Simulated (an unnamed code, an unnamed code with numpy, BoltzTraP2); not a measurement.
# CeO2 (invented, CdI2 type): Seebeck coefficient, 600 K against p-type doping, fitted and tested on a withheld row

System: CeO2 (invented, CdI2 type), 1 Ce and 2 O in the cell, space group P-3m1. Cell as run: a = 3.603, b = 3.603, c = 4.564 Å, angles 90.0, 90.0, 120.0°, 3 atoms. From the study “CeO2 (invented, CdI2 type): band edges, effective masses and transport”.

Method: DFT PBE+D3(BJ)-ATM, scalar-relativistic, plane waves, PAW (unnamed code). Settings shared by all rows: cutoff 420 eV. Semilocal functionals usually give gaps that are too small, and light masses that are too light along with them. Spin–orbit coupling is left out, which can shift and split bands of the heavier elements. The run has no spin, although the cell holds d or f elements that can carry moments. The structure was built on a prototype and is not known to exist; its stability against other structures was not tested.

Boltzmann transport in rigid bands with a constant relaxation time, without phonon drag. Mean of the diagonal.

The table, with one value held back:

| p-type doping (cm⁻³) | Seebeck coefficient, 600 K (μV/K) |
| --- | --- |
| 1.000e17 | 1072.1 |
| 1.000e18 | 873.7 |
| 3.000e18 | 779.0 |
| 1.000e19 | 675.2 |
| 3.000e19 | ? |
| 1.000e20 | 477.0 |
| 3.000e20 | 382.6 |
| 1.000e21 | 279.9 |

Q: Choose a law, fit it, and give the withheld Seebeck coefficient, 600 K (p-type doping = 3.000e19 cm⁻³).

**Law.** For a non-degenerate semiconductor the Seebeck coefficient moves by (k/e) ln 10 = 198 μV/K for each decade of carriers, a straight line in log10 n. Only rows with |S| over 200 μV/K (a picked bound, near the onset of degeneracy) and past any maximum of |S| are used. In symbols, S = c0 + c1 log10 n, with Seebeck coefficient, 600 K in μV/K.

**Fit.** Least squares on 7 rows: the means are 19.1363 for log10 n and 648.5 for the value; the sums about the means are Sxx = 12.325 and Sxy = -2442.09. So c1 = Sxy/Sxx = -198.14 and c0 = 648.5 − c1 × 19.1363 = 4440.17.

| p-type doping (cm⁻³) | log10 n | computed | fit | computed − fit |
| --- | --- | --- | --- | --- |
| 1.000e17 | 17 | 1072.1 | 1071.79 | 0.31 |
| 1.000e18 | 18 | 873.7 | 873.65 | 0.05 |
| 3.000e18 | 18.477 | 779.0 | 779.14 | -0.14 |
| 1.000e19 | 19 | 675.2 | 675.51 | -0.31 |
| 1.000e20 | 20 | 477.0 | 477.37 | -0.37 |
| 3.000e20 | 20.477 | 382.6 | 382.86 | -0.26 |
| 1.000e21 | 21 | 279.9 | 279.23 | 0.67 |

The slope is -198 μV/K a decade, 100 % of the non-degenerate 198.

**Prediction.** At p-type doping = 3.000e19 cm⁻³, log10 n = 19.477, so the law predicts 581.00 μV/K. The computed value is 580.6 μV/K, 0.40 below the prediction (0.1 % of it). The row lies between fitted rows, so this is an interpolation. The miss is about equal to the rms residual of the fit, 0.35.

Wall times in the study that this comes from, which may hold more runs than are used here (unnamed code, PBE+D3, CeO2, 3 atoms, cutoff 420 eV), all on 2 threads of Intel Xeon 6975P-C (Granite Rapids), shared host:

| run | k-mesh | dense mesh | runs | wall time |
| --- | --- | --- | --- | --- |
| SCF | 6×6×4 | – | 1 | 0.63 s |
| cell relaxation | 9×9×4 | – | 1 | 9 s |
| cell relaxation | 9×9×6 | – | 2 | 4.4 to 4.7 s each |
| SCF, dense-mesh levels and bands, from a saved state | 9×9×6 | 15×15×12 | 1 | 3.1 s |
| SCF and states at listed k-points, from a saved state | 9×9×6 | – | 3 | 1.1 to 2.5 s each |

[Hosts, paths, dates, database ids (printed as entryN), source tags and the programs' standing remarks are cut or masked in the printed files.]
